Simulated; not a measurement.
# linear Ge chain: one chain at several levels of theory, part 3 of 4

How many channels does the linear Ge chain carry, and how sure is the answer?

DFT PBE, plane waves, PAW; relaxation of a chain's period (the session's first sound run).

So far, conductance of the lead as this run defines it (G₀): step 3 (the wire at its relaxed period, level PBE, k-mesh 1×1×34) 3.00; step 5 (PBEsol, another cell, k-mesh 1×1×35) 3.00.

### 7. Bands of the perfect wire, level RPBE, k-mesh 1×1×34

This step: DFT RPBE, plane waves, PAW; channels and complex bands of a perfect chain.

The channels are counted again under RPBE, at the period that it gave.

Input file input.yaml:

```yaml
crystal:
  lattice:
    - [7.5, 0.0, 0.0]
    - [0.0, 7.5, 0.0]
    - [0.0, 0.0, 2.3740985473]
  atoms:
    - { symbol: Ge, position: [0.5, 0.5, 0.0] }
kpoints:
  mp_grid: { grid: [1, 1, 34] }
  band_path: { path: ["Γ", Z], npoints: 60 }
scf:
  occupations: { method: fermi_dirac, width: 0.05 }
hamiltonian:
  xc: rpbe
output:
  transmission:
    e_range: [-2, 2]
    de: 0.035
    kmesh: [1, 1]
    reduced_basis: true
    leads: [[0, 0]]
  dos: { projected: true, e_range: [-6, 4] }
```

Run with:

```bash
> dft run input.yaml --threads 4 --pin off --max-ram 8192MiB --backend cpu --events-out ev --progress --plain --runs-dir out
```

Numbers of over 12 decimals in the logs are rounded to 6 here.

The log of the run:

```text
[...]
Crystal: 1 atoms, lattice volume = 133.543 Å³
Basis set: ecut = 420 eV, 2599 PW (Γ)
Bands: 11, of which v1, the nominal top of the filled ones, is band 7 counted from 1 (6 counted from 0)
Symmetry: 16 space group operations
[...]
k-points: 18 of 34
[...]
k-point 17: bands = [... 3 lower, -26.8641, -26.6513, -5.7246, -5.6484, 1.6671, 1.6671, 5.3111, 5.3111]
--- Transmission ---
  basis      : 497 plane waves across, 3 finite elements along
  points     : 1, standing for a mesh of 1 x 1
[...]
crystal 0  : Ge1, at the sites [0, 0], period 2.3741 Å: whole cells are its period
[...]
filled         : 35.6 meV over the level at which it is neutral
    channels       : 3.000000e0 a spin
[...]
[key lines of the parts left out:]
SCF converged after 6 iterations
Free energy (F): -4299.321273 eV
Fermi energy:    -2.505365 eV
```

Wall time 8.5 s (4 threads of Arm Neoverse V1, shared host); peak memory 0.43 GiB; 29 s of CPU time.

Table of open channels of the lead, one spin by energy, zero at the Fermi level:

energy (eV), open channels of the lead, one spin and a bar from the least value:
```
   -2.000       1.00 
   -1.895       1.00 
   -1.790       1.00 
   -1.685       1.00 
   -1.615       1.00 
   -1.510       1.00 
   -1.405       1.00 
   -1.300       1.00 
   -1.195       1.00 
   -1.090       3.00 ##############################
   -0.985       3.00 ##############################
   -0.915       3.00 ##############################
   -0.810       3.00 ##############################
   -0.705       3.00 ##############################
   -0.600       3.00 ##############################
   -0.495       3.00 ##############################
   -0.390       3.00 ##############################
   -0.285       3.00 ##############################
   -0.215       3.00 ##############################
   -0.110       3.00 ##############################
   -0.005       3.00 ##############################
    0.100       3.00 ##############################
    0.205       3.00 ##############################
    0.310       3.00 ##############################
    0.415       3.00 ##############################
    0.485       3.00 ##############################
    0.590       3.00 ##############################
    0.695       3.00 ##############################
    0.800       3.00 ##############################
    0.905       3.00 ##############################
    1.010       3.00 ##############################
    1.115       3.00 ##############################
    1.185       3.00 ##############################
    1.290       3.00 ##############################
    1.395       3.00 ##############################
    1.500       3.00 ##############################
    1.605       3.00 ##############################
    1.710       3.00 ##############################
    1.815       3.00 ##############################
    1.885       3.00 ##############################
```

At the computed energy nearest the Fermi level there are 3 channels a spin, and the thermal average gives 3.00 G₀.

### 8. Relaxation of atoms and period

This step: DFT LDA, plane waves, PAW; relaxation of a chain's period.

The relaxation is repeated under another functional. LDA has no gradient terms and tends to overbind, so it marks the short end of the likely bond lengths.

Input file input.yaml:

```yaml
crystal:
  lattice:
    - [7.5, 0.0, 0.0]
    - [0.0, 7.5, 0.0]
    - [0.0, 0.0, 2.232]
  atoms:
    - { symbol: Ge, position: [0.5, 0.5, 0.0], spin: 0.3 }
magnetization:
  spin_polarized: true
kpoints:
  mp_grid: { grid: [1, 1, 36] }
scf:
  occupations: { method: fermi_dirac, width: 0.05 }
hamiltonian:
  xc: lda
relax:
  cell: { fix: [a, b, alpha, beta, gamma] }
  max_steps: 60
```

The log of the run:

```text
[...]
Crystal: 1 atoms, lattice volume = 125.550 Å³
Basis set: ecut = 420 eV, 2463 PW (Γ)
Bands: 12, of which v1, the nominal top of the filled ones, is band 7 counted from 1 (6 counted from 0)
Symmetry: 16 space group operations
[...]
k-points: 19 of 36
[...]
Starting moments: Σ|m| = 0.3 μB on 1 of 1 site
[...]
0.166793       0.000000       0.000000
        0.000000       0.166793       0.000000
        0.000000       0.000000       0.014102
  P = ⅓ Tr σ = 0.1159 GPa (1.159 kbar)
--- Relaxed structure (5 steps of the walk, 5 accepted, 1 SCFs on fresh bases) ---
[...]
cell:  # Å, volume = 130.0600 Å³
    - [7.5, 0.0, 0.0]
    - [0.0, 7.5, 0.0]
    - [0.0, 0.0, 2.312178]
  atoms:
    - { symbol: Ge, position: [0.5, 0.5, 0.0] }
[key lines of the parts left out:]
SCF converged after 7 iterations
Magnetization: 0.0000 μB (7.0000 up, 7.0000 down)
Free energy (F): -4213.877506 eV
Fermi energy:    -2.849587 eV
```

Elapsed: 6.2 s, on 4 threads; peak memory 0.36 GiB; 23 s of CPU time.

Step by step:

```tsv
step	energy less that of the first step (eV)	largest force component (eV/Å)	pressure (GPa)	volume (Å³)
1	0.0000	0.0000	0.87	125.55
2	-0.0262	0.0000	0.63	127.67
3	-0.0290	0.0000	-0.30	132.29
4	-0.0378	0.0000	0.07	130.26
5	-0.0379	0.0000	0.12	130.06
6*	-0.0380	0.0000	0.12	130.06
```

Relaxation steps marked * repeat the geometry before them on a plane-wave basis chosen anew for their cell, so energy and pressure can jump there.

```tsv
cell as run	before	after	change
c (Å)	2.232	2.312	+3.6 %
```

Final coordinates:

```xyz
1
Lattice="7.5000 0.0000 0.0000 0.0000 7.5000 0.0000 0.0000 0.0000 2.3122" Properties=species:S:1:pos:R:3
Ge    3.7500    3.7500    0.0000
```

The cell's length comes to 2.312 Å, -1.9 % against the first run, with no moment.

The cell grew by 3.6 % in its periodic edges.

### 9. The wire at its relaxed period, level LDA, k-mesh 1×1×35

This step: DFT LDA, plane waves, PAW; channels and complex bands of a perfect chain.

The channels are counted again under LDA, at the period that it gave.

Input file input.yaml:

```yaml
crystal:
  lattice:
    - [7.5, 0.0, 0.0]
    - [0.0, 7.5, 0.0]
    - [0.0, 0.0, 2.3121783629]
  atoms:
    - { symbol: Ge, position: [0.5, 0.5, 0.0] }
kpoints:
  mp_grid: { grid: [1, 1, 35] }
  band_path: { path: ["Γ", Z], npoints: 60 }
scf:
  occupations: { method: fermi_dirac, width: 0.05 }
hamiltonian:
  xc: lda
output:
  transmission:
    e_range: [-2, 2]
    de: 0.035
    kmesh: [1, 1]
    reduced_basis: true
    leads: [[0, 0]]
  dos: { projected: true, e_range: [-6, 4] }
```

The log of the run:

```text
[...]
Crystal: 1 atoms, lattice volume = 130.060 Å³
Basis set: ecut = 420 eV, 2527 PW (Γ)
Bands: 11, of which v1, the nominal top of the filled ones, is band 7 counted from 1 (6 counted from 0)
Symmetry: 16 space group operations
[...]
k-points: 18 of 35
[...]
k-point 17: bands = [... 3 lower, -27.2716, -27.0451, -6.4034, -5.4624, 1.6015, 1.6015, 5.3175, 5.3175]
--- Transmission ---
  basis      : 497 plane waves across, 3 finite elements along
  points     : 1, standing for a mesh of 1 x 1
[...]
crystal 0  : Ge1, at the sites [0, 0], period 2.3122 Å: whole cells are its period
[...]
filled         : 14.0 meV over the level at which it is neutral
    channels       : 3.000000e0 a spin
[...]
[key lines of the parts left out:]
SCF converged after 7 iterations
Free energy (F): -4213.867874 eV
Fermi energy:    -2.832294 eV
```

Run time: 8 s. Hardware: 4 threads; peak memory 0.42 GiB.

The open channels of the lead, one spin by energy, zero at the Fermi level:

energy (eV), open channels of the lead, one spin and a bar from the least value:
```
   -2.000       1.00 
   -1.895       1.00 
   -1.790       1.00 
   -1.685       1.00 
   -1.615       1.00 
   -1.510       1.00 
   -1.405       1.00 
   -1.300       1.00 
   -1.195       1.00 
   -1.090       3.00 ##############################
   -0.985       3.00 ##############################
   -0.915       3.00 ##############################
   -0.810       3.00 ##############################
   -0.705       3.00 ##############################
   -0.600       3.00 ##############################
   -0.495       3.00 ##############################
   -0.390       3.00 ##############################
   -0.285       3.00 ##############################
   -0.215       3.00 ##############################
   -0.110       3.00 ##############################
   -0.005       3.00 ##############################
    0.100       3.00 ##############################
    0.205       3.00 ##############################
    0.310       3.00 ##############################
    0.415       3.00 ##############################
    0.485       3.00 ##############################
    0.590       3.00 ##############################
    0.695       3.00 ##############################
    0.800       3.00 ##############################
    0.905       3.00 ##############################
    1.010       3.00 ##############################
    1.115       3.00 ##############################
    1.185       3.00 ##############################
    1.290       3.00 ##############################
    1.395       3.00 ##############################
    1.500       3.00 ##############################
    1.605       3.00 ##############################
    1.710       3.00 ##############################
    1.815       3.00 ##############################
    1.885       3.00 ##############################
```

At the computed energy nearest the Fermi level there are 3 channels a spin, and the thermal average gives 3.00 G₀.

### 10. Side by side

Times are for 4 threads of Arm Neoverse V1, shared host. The runs compared:

```tsv
no.	level	conductance of the lead as this run defines it (G₀)	time	memory (GiB)
1	PBE	3.000	8 s	0.43
2	PBEsol	3.000	7.9 s	0.42
3	RPBE	3.000	8.5 s	0.43
4	LDA	3.000	8 s	0.42
```

The runs together. Table of open channels of the lead by energy, zero at the Fermi level:

```tsv
energy (eV)	PBE = PBEsol	RPBE	LDA
-2.00	1	1	1
-1.90	1	1	1
-1.79	1	1	1
-1.69	1	1	1
-1.58	1	1	1
-1.48	1	1	1
-1.37	1	1	1
-1.23	1	1	1
-1.12	3	1	3
-1.02	3	3	3
-0.92	3	3	3
-0.81	3	3	3
-0.70	3	3	3
-0.60	3	3	3
-0.49	3	3	3
-0.39	3	3	3
-0.28	3	3	3
-0.18	3	3	3
-0.07	3	3	3
-0.01	3	3	3
0.07	3	3	3
0.17	3	3	3
0.28	3	3	3
0.38	3	3	3
0.48	3	3	3
0.59	3	3	3
0.69	3	3	3
0.80	3	3	3
0.91	3	3	3
1.01	3	3	3
1.11	3	3	3
1.22	3	3	3
1.36	3	3	3
1.47	3	3	3
1.57	3	3	3
1.68	3	3	3
1.78	3	3	3
1.89	3	3	3
1.99	3	3	3
```

### 11. Relaxing the period, cutoff 1061.24 eV

This step: DFT PBE, plane waves, norm-conserving; relaxation of a chain's period.

The same functional on other atomic datasets tests how far the result hangs on the treatment of the cores. Against the first PBE run of this kind, the cutoff is 1061.24 eV against 420.

Input file input.yaml:

```yaml
crystal:
  lattice:
    - [7.5, 0.0, 0.0]
    - [0.0, 7.5, 0.0]
    - [0.0, 0.0, 2.232]
  atoms:
    - { symbol: Ge, position: [0.5, 0.5, 0.0], spin: 0.3 }
magnetization:
  spin_polarized: true
kpoints:
  mp_grid: { grid: [1, 1, 36] }
scf:
  occupations: { method: fermi_dirac, width: 0.05 }
hamiltonian:
  xc: pbe
  pseudopotentials: { kind: nc }
relax:
  cell: { fix: [a, b, alpha, beta, gamma] }
  max_steps: 60
```

The log of the run:

```text
[...]
Crystal: 1 atoms, lattice volume = 125.550 Å³
Basis set: ecut = 1061.244064 eV, 9767 PW (Γ), exchange–correlation on 160×160×48 points (8 copies of the dense FFT grid, shifted against one another)
Bands: 12, of which v1, the nominal top of the filled ones, is band 7 counted from 1 (6 counted from 0)
Symmetry: 16 space group operations
[...]
0.175438       0.000000       0.000000
        0.000000       0.175438       0.000000
        0.000000       0.000000       0.008937
  P = ⅓ Tr σ = 0.1199 GPa (1.199 kbar)
--- Relaxed structure (6 steps of the walk, 6 accepted, 2 SCFs on fresh bases) ---
[...]
cell:  # Å, volume = 132.6146 Å³
    - [7.5, 0.0, 0.0]
    - [0.0, 7.5, 0.0]
    - [0.0, 0.0, 2.357593]
  atoms:
    - { symbol: Ge, position: [0.5, 0.5, 0.0] }
[key lines of the parts left out:]
SCF converged after 4 iterations
Magnetization: -0.0000 μB (7.0000 up, 7.0000 down)
Free energy (F): -2429.011665 eV
Fermi energy:    -2.463444 eV
```

Elapsed: 24 s, on 4 threads; peak memory 0.65 GiB; 91 s of CPU time.

The cell's length comes to 2.358 Å, +0.1 % against the first run, with no moment.

### 12. Relaxing the period

This step: DFT PBE, plane waves, PAW; relaxation of a chain's period.

No moment formed, so a run without spin should agree; this checks it and saves time.

input.yaml, the sections that differ from step 11:

```yaml
crystal:
  lattice:
    - [7.5, 0.0, 0.0]
    - [0.0, 7.5, 0.0]
    - [0.0, 0.0, 2.232]
  atoms:
    - { symbol: Ge, position: [0.5, 0.5, 0.0] }
hamiltonian:
  xc: pbe
# kpoints, scf, relax: as in step 11
# magnetization: removed
```

The log of the run:

```text
[...]
Crystal: 1 atoms, lattice volume = 125.550 Å³
Basis set: ecut = 420 eV, 2463 PW (Γ), exchange–correlation on 108×108×30 points (8 copies of the dense FFT grid, shifted against one another)
Bands: 11, of which v1, the nominal top of the filled ones, is band 7 counted from 1 (6 counted from 0)
Symmetry: 16 space group operations
[...]
k-points: 19 of 36
[...]
--- Stress (GPa, compression-positive) ---
        0.175699       0.000000       0.000000
        0.000000       0.175699       0.000000
        0.000000       0.000000       0.033133
  P = ⅓ Tr σ = 0.1282 GPa (1.282 kbar)
--- Relaxed structure (5 steps of the walk, 5 accepted, 1 SCFs on fresh bases) ---
[...]
cell:  # Å, volume = 132.5153 Å³
    - [7.5, 0.0, 0.0]
    - [0.0, 7.5, 0.0]
    - [0.0, 0.0, 2.355828]
  atoms:
    - { symbol: Ge, position: [0.5, 0.5, 0.0] }
[key lines of the parts left out:]
SCF converged after 8 iterations
Free energy (F): -4293.436718 eV
Fermi energy:    -2.628098 eV
```

Elapsed: 3.1 s, on 4 threads; peak memory 0.37 GiB.

The cell's length comes to 2.356 Å, -0.0 % against the first run, with spin left out.

### 13. Side by side

Times are for 4 threads of Arm Neoverse V1, shared host. The series side by side:

```tsv
no.	level	cell length along the wire (Å)	time	memory (GiB)
1	PBE	2.356	7.8 s	0.39
2	PBEsol	2.332	8.3 s	0.39
3	RPBE	2.374	9.9 s	0.4
4	LDA	2.312	6.2 s	0.36
5	PBE, NC files	2.358	24 s	0.65
6	PBE, no spin	2.356	3.1 s	0.37
```

### 14. Two-component spinors

This step: DFT PBE, plane waves, fully relativistic PAW; channels of a perfect chain with spin-orbit coupling.

Spin-orbit coupling mixes the spins and splits bands that cross or touch without it, so it can open or close channels. Fully relativistic datasets take the place of the scalar ones. The window is narrow, since spinor matrices are twice as large.

Input file input.yaml:

```yaml
crystal:
  lattice:
    - [7.5, 0.0, 0.0]
    - [0.0, 7.5, 0.0]
    - [0.0, 0.0, 2.3558388955]
  atoms:
    - { symbol: Ge, position: [0.5, 0.5, 0.0] }
kpoints:
  mp_grid: { grid: [1, 1, 34] }
  band_path: { path: ["Γ", Z], npoints: 60 }
scf:
  occupations: { method: fermi_dirac, width: 0.05 }
hamiltonian:
  xc: pbe
  pseudopotentials: { kind: paw_fr }
output:
  transmission:
    e_range: [-0.42, 0.42]
    de: 0.035
    kmesh: [1, 1]
    reduced_basis: false
    leads: [[0, 0]]
magnetization:
  noncollinear: true
  spin_orbit: true
```

The log of the run:

```text
[...]
non-collinear run that drives no moment, with spin-orbit: no starting moment large enough to seed its density (crystal.atoms[].spin), no starting occupations that ask for one, no magnetisation constraint and no magnetic field, so the semilocal B_xc is pinned to zero
Crystal: 1 atoms, lattice volume = 132.516 Å³
Basis set: ecut = 420 eV, 2583 PW (Γ)
Bands: 22, of which v1, the nominal top of the filled ones, is band 14 counted from 1 (13 counted from 0)
Symmetry: 16 space group operations + 16 with time reversal
[...]
k-points: 18 of 34
Projection manifold: j_resolved (fully-relativistic pseudo-atomic orbitals)
[...]
SCF iter   1: F=—  HF=-4293.599968 eV  |F-HF|=—  |Δ(HF+E_count)|=         —  Δρ=8.81e-3  dr2=1.61e-1  dr2_m=0.00e0 (ungated)  ethr=1.13e-3  |M|=0.00e0 ∫|m|=0.00e0 μB  |m|>n=0.0e0 m-floor=0.0e0 τ_xc=0.0e0  β_m=1.00  ⟨swp⟩=1.3  Hψ=1632  notcnv=0
[...]
spin=Noncollinear: LDOS preconditioning applied to the charge; magnetization (m_x, m_y, m_z) channels mix plain (no charge-response kernel on spin).
SCF iter   2: F=—  HF=-4293.535036 eV  |F-HF|=—  |Δ(HF+E_count)|=   6.49e-2  Δρ=2.49e-3  dr2=5.59e-3  dr2_m=0.00e0 (ungated)  ethr=1.13e-3  |M|=0.00e0 ∫|m|=0.00e0 μB  |m|>n=0.0e0 m-floor=0.0e0 τ_xc=0.0e0  β_m=1.00  ⟨swp⟩=2.4  Hψ=313  notcnv=0
[...]
SCF iter   7: F=-4293.539225 eV  HF=-4293.539225 eV  |F-HF|=1.01e-8  |Δ(HF+E_count)|=   8.74e-7  Δρ=2.62e-6  dr2=8.18e-9  dr2_m=0.00e0 (ungated)  ethr=7.14e-10  |M|=0.00e0 ∫|m|=0.00e0 μB  |m|>n=0.0e0 m-floor=0.0e0 τ_xc=0.0e0  ⟨swp⟩=3.7  Hψ=905  notcnv=0
SCF 1 converged in 7 iterations: F = -4293.539225 eV  dr2 = 8.18e-9
[...]
transmission: 3 of 3 steps passed
SCF converged after 7 iterations
Magnetization: |M| = 0.0000 μB,  M = (+0.0000, +0.0000, +0.0000) μB
Absolute magnetization: 0.0000 μB (∫|m|)
  site 0: m = (+0.0000, +0.0000, +0.0000) μB, |m| = 0.0000 μB  (R = 0.97 Å)
Free energy (F): -4293.539225 eV
[...]
Internal energy: -4293.532839 eV  (E = F + TS)
E sigma→0 (E₀):  -4293.536032 eV
Entropy (-TS):   -0.006386 eV (-6.386 meV/atom)
Fermi energy:    -2.603784 eV
[...]
--- Band table (eV; the first three rows and the last of 18) ---
  k-point 0: bands = [... 10 lower, -12.5027, -12.5027, -3.7779, -3.7779, -3.6564, -3.6564, 0.8079, 0.8079, ... 4 higher]
  k-point 1: bands = [... 10 lower, -12.4804, -12.4804, -3.7534, -3.7534, -3.6319, -3.6319, 0.8308, 0.8308, ... 4 higher]
  k-point 2: bands = [... 10 lower, -12.4132, -12.4132, -3.6800, -3.6800, -3.5583, -3.5583, 0.8994, 0.8994, ... 4 higher]
  k-point 17: bands = [... 10 lower, -5.8219, -5.8219, -5.6428, -5.6428, 1.5869, 1.5869, 1.7705, 1.7705, ... 4 higher]
--- Transmission ---
  basis      : 497 plane waves across, 3 finite elements along
  points     : 1, standing for a mesh of 1 x 1
[...]
crystal 0  : Ge1, at the sites [0, 0], period 2.3558 Å: whole cells are its period
[...]
filled         : 7.9 meV over the level at which it is neutral
    channels       : 6.000000e0 of both spins
[...]
```

It took 4.2 min on 4 threads; peak memory 4.3 GiB.

This step gave:

```yaml
energy_at_zero_smearing: -4293.5360 eV
channels_at_the_energy_nearest_the_fermi_level_both_spins: 6
```

The open channels of the lead, both spins stays at 6 for energy from -0.42 to 0.42 eV.

The slowest values at each energy, most degenerate partners merged, listed up to 1.5 1/Å. Table of Im kz of the slowest decaying states by energy, zero at the Fermi level:

```tsv
energy (eV)	decay 1 (Å⁻¹)	decay 2 (Å⁻¹)	decay 3 (Å⁻¹)	decay 4 (Å⁻¹)
-0.420	1.01	1.20	1.34	1.36
-0.350	1.00	1.19	1.33	1.35
-0.315	0.998	1.18	1.33	1.35
-0.245	0.989	1.18	1.32	1.34
-0.175	0.979	1.17	1.32	1.33
-0.105	0.970	1.16	1.31	1.33
-0.070	0.965	1.16	1.31	1.32
0.000	0.955	1.15	1.30	1.32
0.070	0.945	1.14	1.29	1.31
0.105	0.940	1.14	1.29	1.31
0.175	0.930	1.13	1.28	1.30
0.245	0.920	1.12	1.27	1.29
0.315	0.910	1.11	1.27	1.29
0.350	0.905	1.11	1.26	1.28
0.420	0.894	1.10	1.25	1.27
```

The electronic bands at the labelled points (eV, zero at the Fermi level):

```tsv
point	band 11	band 12	band 13	band 14	band 15	band 16	band 17	band 18
Γ	-9.90	-9.90	-1.17	-1.17	-1.05	-1.05	3.41	3.41
halfway	-8.26	-8.26	0.55	0.55	0.68	0.68	4.85	4.85
Z	-3.22	-3.22	-3.04	-3.04	4.19	4.19	4.37	4.37
```

At the computed energy nearest the Fermi level there are 6 spinor channels, and the thermal average gives 3.00 G₀.

[end of part 3 of 4]

[Logs are printed without paths, hosts, clocks, repeated set-up lines and the standing remarks that a program may print on its own settings, such as how far it seeks lower states.]

[Hosts, paths, dates, database ids (printed as entryN), source tags and the programs' standing remarks are cut or masked in the printed files.]
